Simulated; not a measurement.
**What other settings do to the phonons of (MgO)3(LiF)1 [001] superlattice, started as rocksalt type**

Which inputs matter for the phonons of (MgO)3(LiF)1 [001] superlattice, started as rocksalt type, and which break the run?

Main program and level: unnamed code; DFT PBE, scalar-relativistic, plane waves, PAW.

The structure was built from a prototype and need not be the compound's stable phase.

## (1) Starting point

Symmetry: P4/mmm, No. 123, tetragonal system. The conventional cell has a = 2.980 Å, b = 2.980 Å, c = 8.467 Å, α = 90.00°, β = 90.00°, γ = 90.00°. Nearest to F lie 4 Li at 2.11 Å and 2 Mg at 2.11 Å. Nearest to Li lie 2 O at 2.08 Å and 4 F at 2.11 Å. Nearest to Mg lie 5 O at 2.11 to 2.12 Å and 1 F at 2.11 Å. Nearest to Mg lie 6 O at 2.11 to 2.16 Å. Nearest to O lie 1 Li at 2.08 Å and 5 Mg at 2.11 to 2.16 Å. Nearest to O lie 6 Mg at 2.11 to 2.12 Å. Farther neighbours and most contacts between anions are not listed.

As a file:

```cif
data_structure
_symmetry_space_group_name_H-M 'P4/mmm'
_symmetry_Int_Tables_number 123
_cell_length_a 2.9804
_cell_length_b 2.9804
_cell_length_c 8.4669
_cell_angle_alpha 90.000
_cell_angle_beta 90.000
_cell_angle_gamma 90.000
_cell_volume 75.21
loop_
_atom_site_label
_atom_site_type_symbol
_atom_site_symmetry_multiplicity
_atom_site_Wyckoff_symbol
_atom_site_fract_x
_atom_site_fract_y
_atom_site_fract_z
_atom_site_occupancy
F1 F 1 b 0.00000 0.00000 0.50000 1
Li1 Li 1 d 0.50000 0.50000 0.50000 1
Mg1 Mg 2 g 0.00000 0.00000 0.74938 1
Mg2 Mg 1 c 0.50000 0.50000 0.00000 1
O1 O 2 h 0.50000 0.50000 0.74545 1
O2 O 1 a 0.00000 0.00000 0.00000 1
```

## (2) Zone-centre response

The cell comes from relaxations at this level that are not shown. The zone centre is the only wavevector solved here; it holds the modes that light can see, as far as symmetry allows. The response to a homogeneous field gives the Born charges and the dielectric tensor, and its change with displacement the Raman tensors.

The input, input.yaml:

```yaml
crystal:
  lattice:
    - [2.1074746447, 2.1074746447, 0.0]
    - [-2.1074746447, 2.1074746447, 0.0]
    - [0.0, 0.0, 8.4668832781]
  atoms:
    - { symbol: F, position: [0.0, 0.0, 0.75] }
    - { symbol: Li, position: [0.5, 0.5, 0.75] }
    - { symbol: Mg, position: [0.0, 0.0, -0.0006169291] }
    - { symbol: Mg, position: [0.5, 0.5, 0.25] }
    - { symbol: Mg, position: [0.0, 0.0, 0.5006169291] }
    - { symbol: O, position: [0.5, 0.5, -0.0045544847] }
    - { symbol: O, position: [0.0, 0.0, 0.25] }
    - { symbol: O, position: [0.5, 0.5, 0.5045544847] }
kpoints:
  mp_grid: { grid: [8, 8, 4] }
hamiltonian:
  xc: pbe
scf:
  occupations: { method: fixed }
output:
  eigenvalues: true
phonons:
  method: dfpt
  dielectric: true
  rigid_motions: translations
  raman: true
```

Command:

```console
$ dft run input.yaml --threads 8 --pin off --max-ram 14336MiB --backend cpu --events-out ev --progress --plain --runs-dir out
```

Numbers of over 12 decimals in the logs are rounded to 6 here.

The log of the run:

```text
Engine: dft, aarch64-unknown-linux-gnu
Pseudopotentials: kind: paw
Pseudopotential: F, paw, valence charge 7, recommended cutoff 420 eV (normal), F.paw
Pseudopotential: Li, paw, valence charge 3, recommended cutoff 420 eV (normal), Li.paw
Pseudopotential: Mg, paw, valence charge 10, recommended cutoff 420 eV (normal), Mg.paw
Pseudopotential: O, paw, valence charge 6, recommended cutoff 420 eV (normal), O.paw
Functional definition: PBE
  parameter kappa = 0.804
  parameter beta = 0.066725
  exchange = pbe_x(kappa = kappa, mu = beta*pi^2/3)
  correlation = pbe_c(beta = beta)
Crystal: 8 atoms, lattice volume = 75.210 Å³
Basis set: ecut = 420 eV, 1401 PW (Γ), exchange–correlation on 40×40×120 points (8 copies of the dense FFT grid, shifted against one another)
Bands: 37, of which v1, the nominal top of the filled ones, is band 29 counted from 1 (28 counted from 0)
Symmetry: 16 space group operations
k-points: 78 of 256 (irreducible under 2 space group operations, time reversal used)
Non-local potential: F, projectors of the file, l = 0: 2, l = 1: 2, l = 2: 1
Non-local potential: Li, projectors of the file, l = 0: 3, l = 1: 2, l = 2: 1
Non-local potential: Mg, projectors of the file, l = 0: 3, l = 1: 2, l = 2: 1
Non-local potential: O, projectors of the file, l = 0: 2, l = 1: 2, l = 2: 1
PAW form: soft (Blöchl's): semilocal exchange-correlation on the pseudo side does not see the compensation charge
PAW one-centre angular grid: F, 110 points (default); XC on 64 Gauss nodes
PAW one-centre angular grid: Li, 110 points (default); XC on 64 Gauss nodes
PAW one-centre angular grid: Mg, 110 points (default); XC on 64 Gauss nodes
PAW one-centre angular grid: O, 110 points (default); XC on 64 Gauss nodes
Initial density: superposition of atomic densities (neutral atoms: chi_scale 0, normalization atom), corrected by the library's trained network
Initial wavefunctions: pseudopotential atomic-orbital guess
Functional: x = pbe(κ = 0.804, μ = 0.219515), c = pbe(β = 0.066725)
SCF iter   1: F=—  HF=-8498.368621 eV  |F-HF|=—  |Δ(HF+E_count)|=         —  Δρ=2.22e-3  dr2=1.90e-2  ethr=1.77e-3  ⟨swp⟩=5.0  Hψ=10505  notcnv=0  defer=429
preconditioner: auto → Resta (q_TF=auto, 2.613 Å⁻¹)  ε∞=3.1  [insulator: Δε(μ)=4.693 eV  Ē_g=16.586 eV  n_scr=26 (ndim 8)  ℏωp=24.2 eV  f_vac=0.000  ε∞_Penn≈3.1]
SCF iter   2: F=—  HF=-8498.363517 eV  |F-HF|=—  |Δ(HF+E_count)|=   5.10e-3  Δρ=1.01e-3  dr2=4.23e-3  ethr=3.28e-5  ⟨swp⟩=2.0  Hψ=3727  notcnv=0  defer=467
SCF iter   3: F=—  HF=-8498.362251 eV  |F-HF|=—  |Δ(HF+E_count)|=   1.27e-3  Δρ=6.55e-4  dr2=5.71e-4  ethr=7.30e-6  ⟨swp⟩=2.1  Hψ=3706  notcnv=0  defer=468
SCF iter   4: F=—  HF=-8498.362086 eV  |F-HF|=—  |Δ(HF+E_count)|=   1.64e-4  Δρ=2.72e-4  dr2=4.81e-5  ethr=9.84e-7  ⟨swp⟩=2.0  Hψ=3748  notcnv=0  defer=467
SCF iter   5: F=—  HF=-8498.362082 eV  |F-HF|=—  |Δ(HF+E_count)|=   4.11e-6  Δρ=1.19e-4  dr2=7.39e-6  ethr=8.30e-8  ⟨swp⟩=2.0  Hψ=3894  notcnv=0  defer=307
SCF iter   6: F=—  HF=-8498.362077 eV  |F-HF|=—  |Δ(HF+E_count)|=   4.78e-6  Δρ=2.53e-5  dr2=2.66e-7  ethr=1.27e-8  ⟨swp⟩=2.0  Hψ=3713  notcnv=0  defer=240
SCF iter   7: F=—  HF=-8498.362080 eV  |F-HF|=—  |Δ(HF+E_count)|=   2.37e-6  Δρ=1.02e-5  dr2=5.23e-8  ethr=4.58e-10  ⟨swp⟩=2.0  Hψ=5091  notcnv=0  defer=226
SCF iter   8: F=—  HF=-8498.362080 eV  |F-HF|=—  |Δ(HF+E_count)|=   7.38e-9  Δρ=2.70e-6  dr2=3.41e-9  ethr=9.01e-11  ⟨swp⟩=2.0  Hψ=3698  notcnv=0  defer=226
SCF iter   9: F=—  HF=-8498.362080 eV  |F-HF|=—  |Δ(HF+E_count)|=  9.44e-10  Δρ=1.13e-6  dr2=6.45e-10  ethr=5.88e-12  ⟨swp⟩=2.0  Hψ=4842  notcnv=0  defer=226
SCF iter  10: F=-8498.362080 eV  HF=-8498.362080 eV  |F-HF|=1.27e-11  |Δ(HF+E_count)|=  1.11e-10  Δρ=3.40e-7  dr2=6.10e-11  ethr=1.00e-12  ⟨swp⟩=10.6  Hψ=16968  notcnv=0
SCF 1 converged in 10 iterations: F = -8498.362080 eV  dr2 = 6.10e-11
  greatest PAW one-centre occupation: 1.000 electrons in one spin orbital (limit 2), on the Mg atom at site 3 (counted from 0), in its partial waves of l = 0
DFPT response loops at Γ: preconditioner auto → Resta (q_TF=auto, 2.613 Å⁻¹)  ε∞=3.5 (no band partly filled); β = 1.00, the filter's whole step (`scf.mixing.beta` (0.50) is not read by the response loops at its default; to damp them type it under 1.00, their step now; it binds the ground state too); Broyden in place of MSR1
── the response to a field inside a basis, on 10×10×4 k-points: an SCF that follows is theirs, and a resumed run solves both again ──
Bands: 30, of which v1, the nominal top of the filled ones, is band 29 counted from 1 (28 counted from 0)
k-points: 30 of 400
Initial density: handed on by an earlier stage of this run
Initial wavefunctions: pseudopotential atomic-orbital guess (no wavefunctions were taken with the density)
Eigensolver: Dense (30 Hₖ)
SCF iter   1: F=—  HF=-8498.304595 eV  |F-HF|=—  |Δ(HF+E_count)|=         —  Δρ=4.98e-4  dr2=4.54e-5  ethr=1.00e-1
preconditioner: auto → Resta (q_TF=auto, 2.613 Å⁻¹)  ε∞=4.1  [insulator: Δε(μ)=5.092 eV  Ē_g=13.867 eV  n_scr=26 (ndim 8)  ℏωp=24.2 eV  f_vac=0.000  ε∞_Penn≈4.1]
SCF iter   2: F=—  HF=-8498.304598 eV  |F-HF|=—  |Δ(HF+E_count)|=   3.53e-6  Δρ=2.04e-4  dr2=1.15e-5  ethr=7.83e-8
SCF iter   3: F=—  HF=-8498.304602 eV  |F-HF|=—  |Δ(HF+E_count)|=   3.27e-6  Δρ=9.49e-5  dr2=2.32e-6  ethr=1.99e-8
SCF iter   4: F=—  HF=-8498.304602 eV  |F-HF|=—  |Δ(HF+E_count)|=   6.70e-7  Δρ=7.56e-6  dr2=2.13e-8  ethr=4.01e-9
SCF iter   5: F=—  HF=-8498.304602 eV  |F-HF|=—  |Δ(HF+E_count)|=   2.21e-8  Δρ=4.97e-6  dr2=1.26e-8  ethr=3.67e-11
SCF iter   6: F=—  HF=-8498.304602 eV  |F-HF|=—  |Δ(HF+E_count)|=   2.75e-9  Δρ=6.32e-7  dr2=2.16e-10  ethr=2.17e-11
SCF iter   7: F=-8498.304602 eV  HF=-8498.304602 eV  |F-HF|=3.64e-12  |Δ(HF+E_count)|=  2.06e-10  Δρ=1.57e-7  dr2=2.67e-11  ethr=1.00e-12
SCF 1 converged in 7 iterations: F = -8498.304602 eV  dr2 = 2.67e-11
DFPT response loops at Γ: preconditioner auto → Resta (q_TF=auto, 2.613 Å⁻¹)  ε∞=3.4 (no band partly filled); β = 1.00, the filter's whole step (`scf.mixing.beta` (0.50) is not read by the response loops at its default; to damp them type it under 1.00, their step now; it binds the ground state too); Broyden in place of MSR1
DFPT response loops at Γ: mixed as the last ones told, above
SCF converged after 10 iterations
Free energy (F): -8498.362080 eV
Harris-Foulkes:  -8498.362080 eV  (|F-HF|=1.27e-11)
Internal energy: -8498.362080 eV  (E = F + TS)
E sigma→0 (E₀):  -8498.362080 eV
Fermi energy:    6.639423 eV
--- Per-component energies (eV) ---
  E_band       = -1035.778267
  E_kinetic    = 994.987240
  E_local      = -5850.672980  (includes V_loc(G=0)·N_el)
  E_nonlocal   = 468.586999
[...]
2.964008    -0.000000    -0.000000
       -0.000000     2.964008     0.000000
       -0.000000     0.000000     2.871842
  ε⁰ (static dielectric tensor: ions relaxed, cell fixed):
       11.401801     0.000000     0.000000
        0.000000    11.401801     0.000000
        0.000000     0.000000    11.392519
  ε⁰ − ε∞ (ionic part):
        8.437793     0.000000     0.000000
        0.000000     8.437793     0.000000
        0.000000     0.000000     8.520677
  softest optical mode at Γ: 190.84 cm⁻¹; the repairs (sum rule, projections) moved no ω² at Γ by more than (7.35 cm⁻¹)²
  Born effective charges Z* (e; rows j = field, columns β = displacement):
    site 0:
        -1.09866    0.00000    0.00000
        -0.00000   -1.09866   -0.00000
         0.00000    0.00000   -1.63392
    site 1:
         1.02763   -0.00000   -0.00000
        -0.00000    1.02763    0.00000
         0.00000    0.00000    1.29167
    site 2:
         2.01420   -0.00000   -0.00000
        -0.00000    2.01420    0.00000
        -0.00000    0.00000    1.88536
    site 3:
         1.98754   -0.00000   -0.00000
         0.00000    1.98754    0.00000
        -0.00000    0.00000    1.75579
    site 4:
         2.01420   -0.00000   -0.00000
        -0.00000    2.01420    0.00000
        -0.00000    0.00000    1.88536
    site 5:
        -1.97738   -0.00000   -0.00000
         0.00000   -1.97738   -0.00000
         0.00000   -0.00000   -1.70885
    site 6:
        -1.99015    0.00000   -0.00000
         0.00000   -1.99015   -0.00000
        -0.00000    0.00000   -1.76656
    site 7:
        -1.97738    0.00000    0.00000
        -0.00000   -1.97738   -0.00000
         0.00000   -0.00000   -1.70885
  Z* charge neutrality: 7.462e-3 e pre-enforcement
  solved inside a basis spanned on kpoints, on 10×10×4 k-points: ε∞ is read to err by 8.4e-3, Z* by 1.2e-2 e (field_mesh: kpoints solves on kpoints); Z* is corrected for what the basis lacks
  Raman tensors (in the event stream and the table raman_tensors.tsv): an entry may err by 2.5e-2 Å², one of the second-order susceptibility by 2.0e-19 pm/V (basis, points and sum rule); their sum over the sites missed zero by 1.943e-16 Å² ahead of its enforcement
  optical modes at Γ without the LO–TO term, one row a degenerate level:
      ω (cm⁻¹)  modes    IR ((D/Å)²/amu)  static Raman (Å⁴/amu)  depolarisation
        190.84      2             0.0000                 0.0257           0.750
        195.98      2             5.4512                 0.0000               —
        241.91      2             5.3582                 0.0000               —
        275.83      1             0.0000                 1.9887           0.031
        282.54      2             0.7214                 0.0000               —
        286.95      1             4.6363                 0.0000               —
        329.33      1            26.3273                 0.0000               —
        389.15      1             0.0448                 0.0000               —
        395.90      2            55.0216                 0.0000               —
        407.40      2             0.0000                 0.1691           0.750
        429.55      2             0.2796                 0.0000               —
        484.51      1             0.0000                 0.0000               —
        564.17      1             0.0000                 0.1282           0.219
        581.43      1             0.3763                 0.0000               —
  optical modes at Γ + LO–TO along q̂ = [1.0000, 0.0000, 0.0000]:
      ω (cm⁻¹)  modes    IR ((D/Å)²/amu)  static Raman (Å⁴/amu)  depolarisation
        190.84      2             0.0000                 0.0257           0.750
        195.98      1             2.7256                 0.0000               —
        208.54      1             0.0911                 0.0000               —
        241.91      1             2.6791                 0.0000               —
        257.69      1             0.2103                 0.0000               —
        275.83      1             0.0000                 1.9887           0.031
        282.54      1             0.3607                 0.0000               —
        284.76      1             0.0456                 0.0000               —
        286.95      1             4.6363                 0.0000               —
        329.33      1            26.3273                 0.0000               —
        389.15      1             0.0448                 0.0000               —
        395.90      1            27.5108                 0.0000               —
        407.40      2             0.0000                 0.1691           0.750
        429.38      1             0.0017                 0.0000               —
        429.55      1             0.1398                 0.0000               —
        484.51      1             0.0000                 0.0000               —
        564.17      1             0.0000                 0.1282           0.219
        581.43      1             0.3763                 0.0000               —
        679.98      1            33.0673                 0.0000               —
  optical modes at Γ + LO–TO along q̂ = [0.0000, 1.0000, 0.0000]:
      ω (cm⁻¹)  modes    IR ((D/Å)²/amu)  static Raman (Å⁴/amu)  depolarisation
        190.84      2             0.0000                 0.0257           0.750
        195.98      1             2.7256                 0.0000               —
        208.54      1             0.0911                 0.0000               —
        241.91      1             2.6791                 0.0000               —
        257.69      1             0.2103                 0.0000               —
        275.83      1             0.0000                 1.9887           0.031
        282.54      1             0.3607                 0.0000               —
        284.76      1             0.0456                 0.0000               —
        286.95      1             4.6363                 0.0000               —
        329.33      1            26.3273                 0.0000               —
        389.15      1             0.0448                 0.0000               —
        395.90      1            27.5108                 0.0000               —
        407.40      2             0.0000                 0.1691           0.750
        429.38      1             0.0017                 0.0000               —
        429.55      1             0.1398                 0.0000               —
        484.51      1             0.0000                 0.0000               —
        564.17      1             0.0000                 0.1282           0.219
        581.43      1             0.3763                 0.0000               —
        679.98      1            33.0673                 0.0000               —
  optical modes at Γ + LO–TO along q̂ = [0.0000, 0.0000, 1.0000]:
      ω (cm⁻¹)  modes    IR ((D/Å)²/amu)  static Raman (Å⁴/amu)  depolarisation
        190.84      2             0.0000                 0.0257           0.750
        195.98      2             5.4512                 0.0000               —
        241.91      2             5.3582                 0.0000               —
        275.83      1             0.0000                 1.9887           0.031
        282.54      2             0.7214                 0.0000               —
        293.22      1             0.0255                 0.0000               —
        389.05      1             0.0014                 0.0000               —
        395.90      2            55.0216                 0.0000               —
        407.40      2             0.0000                 0.1691           0.750
        429.55      2             0.2796                 0.0000               —
        484.51      1             0.0000                 0.0000               —
        564.17      1             0.0000                 0.1282           0.219
        572.79      1             2.3283                 0.0000               —
        651.75      1            29.0295                 0.0000               —
```

The job ended after 1.8 min (8 threads of Arm Neoverse V2, shared host; peak memory 2.5 GiB).

Numbers from this step:

| Item | Value |
| --- | --- |
| gap on the k-mesh | 4.762 eV |
| volume per atom | 9.401 Å³ |
| sum-rule residual before enforcement | 0.003655 eV/Å² |
| miss of the charge sum rule | 0.007462 e |
| estimated error of the dielectric tensor | 0.008408 |
| estimated error of the Born charges | 0.01211 e |
| point group | 4/mmm |
| highest optical mode at the zone centre (no LO-TO term) | 581.4 cm⁻¹ |
| lowest optical zone-centre mode | 190.8 cm⁻¹ |
| mean high-frequency dielectric constant | 2.933 |
| largest Born charge (third of the trace) | 1.971 e |
| mean static dielectric constant | 11.40 |
| top of the zone-centre spectrum with the field | 680.0 cm⁻¹ |

Without the LO-TO term. Patterns of degenerate modes are one choice out of their space. Modes at Γ, with each element's share of the kinetic energy:

```tsv
mode	frequency (cm⁻¹)	symmetry	F %	Li %	Mg %	O %
1	0.0	acoustic	13	5	50	33
2	0.0	acoustic	13	5	50	33
3	0.0	acoustic	13	5	50	33
4	190.8	Eg	0	0	71	29
5	190.8	Eg	0	0	71	29
6	196.0	Eu	81	1	14	5
7	196.0	Eu	81	1	14	5
8	241.9	Eu	3	49	37	11
9	241.9	Eu	3	49	37	11
10	275.8	A1g	0	0	63	37
11	282.5	Eu	3	45	43	8
12	282.5	Eu	3	45	43	8
13	286.9	A2u	51	5	38	6
14	329.3	A2u	1	39	18	43
15	389.1	A2u	9	13	72	6
16	395.9	Eu	1	0	36	63
17	395.9	Eu	1	0	36	63
18	407.4	Eg	0	0	29	71
19	407.4	Eg	0	0	29	71
20	429.6	Eu	0	0	21	79
21	429.6	Eu	0	0	21	79
22	484.5	A2u	17	18	6	59
23	564.2	A1g	0	0	37	63
24	581.4	A2u	9	20	18	53
```

Displacements in mode 5 (190.8 cm⁻¹), the largest set to 1:
```
F1   0.00  0.00  0.00
Li2  0.00  0.00  0.00
Mg3  0.99  1.00  0.00
Mg4  0.00  0.00  0.00
Mg5 -0.99 -1.00  0.00
O6   0.79  0.79  0.00
O7   0.00  0.00  0.00
O8  -0.79 -0.79  0.00
```

Displacements in mode 14 (329.3 cm⁻¹), the largest set to 1:
```
F1   0.00  0.00 -0.07
Li2  0.00  0.00  1.00
Mg3  0.00  0.00  0.25
Mg4  0.00  0.00  0.05
Mg5  0.00  0.00  0.25
O6   0.00  0.00 -0.38
O7   0.00  0.00 -0.42
O8   0.00  0.00 -0.38
```

Before it was imposed, the acoustic sum rule was missed by 0.0037 eV/Å² and the charge sum rule by 0.0075 e. Small misses are needed for a sound result but don't prove that mesh and cutoff are converged. The lowest optical mode is real, 191 cm⁻¹.

## (3) Test: finite displacements in a 3×3×3 supercell

The change under test: finite displacements in a 3×3×3 supercell. Against the base run the input also has no field response, no Raman tensors and a cap on SCF iterations.

input.yaml, the sections that differ from step 2:

```yaml
scf:
  occupations: { method: fixed }
  max_iter: 50
phonons:
  method: fd
  supercell: [3, 3, 3]
  temperatures: { t_max: 1000, t_step: 50 }
  qpath:
    path:
      - [[0.0, 0.0, 0.0], [0.0, 0.5, 0.0], [0.5, 0.5, 0.0], [0.0, 0.0, 0.0], [0.0, 0.0, 0.5], [0.0, 0.5, 0.5], [0.5, 0.5, 0.5], [0.0, 0.0, 0.5]]
      - [[0.0, 0.5, 0.0], [0.0, 0.5, 0.5]]
      - [[0.5, 0.5, 0.0], [0.5, 0.5, 0.5]]
    npoints: 10
# crystal, kpoints, hamiltonian, output: as in step 2
```

The log of the run:

```text
Error: 3 input errors — fix all and re-run
  1. invalid value for `phonons.supercell`: axis 0: the count 3 must divide kpoints.mp_grid.grid dimension 8 — the displaced supercells solve the k-mesh folded onto them, whose points must be the deck's own; the next dimension that the batch's repeats divide is 9
  2. invalid value for `phonons.supercell`: axis 1: the count 3 must divide kpoints.mp_grid.grid dimension 8 — the displaced supercells solve the k-mesh folded onto them, whose points must be the deck's own; the next dimension that the batch's repeats divide is 9
  3. invalid value for `phonons.supercell`: axis 2: the count 3 must divide kpoints.mp_grid.grid dimension 4 — the displaced supercells solve the k-mesh folded onto them, whose points must be the deck's own; the next dimension that the batch's repeats divide is 6
```

It took 0.02 s on 8 threads; peak memory 0.039 GiB.

The input was rejected at the start.

The program's message: “Error: 3 input errors — fix all and re-run
  1. invalid value for `phonons.supercell`: axis 0: the count 3 must divide kpoints.mp_grid.grid dimension 8 — the displaced supercells solve the k-mesh fold …”

The fault put into the input: a supercell that doesn't divide the k mesh.

(Part 1 of 2 ends here.)

[Logs are printed without paths, hosts, clocks, repeated set-up lines and the standing remarks that a program may print on its own settings, such as how far it seeks lower states.]

[Hosts, paths, dates, database ids (printed as entryN), source tags and the programs' standing remarks are cut or masked in the printed files.]
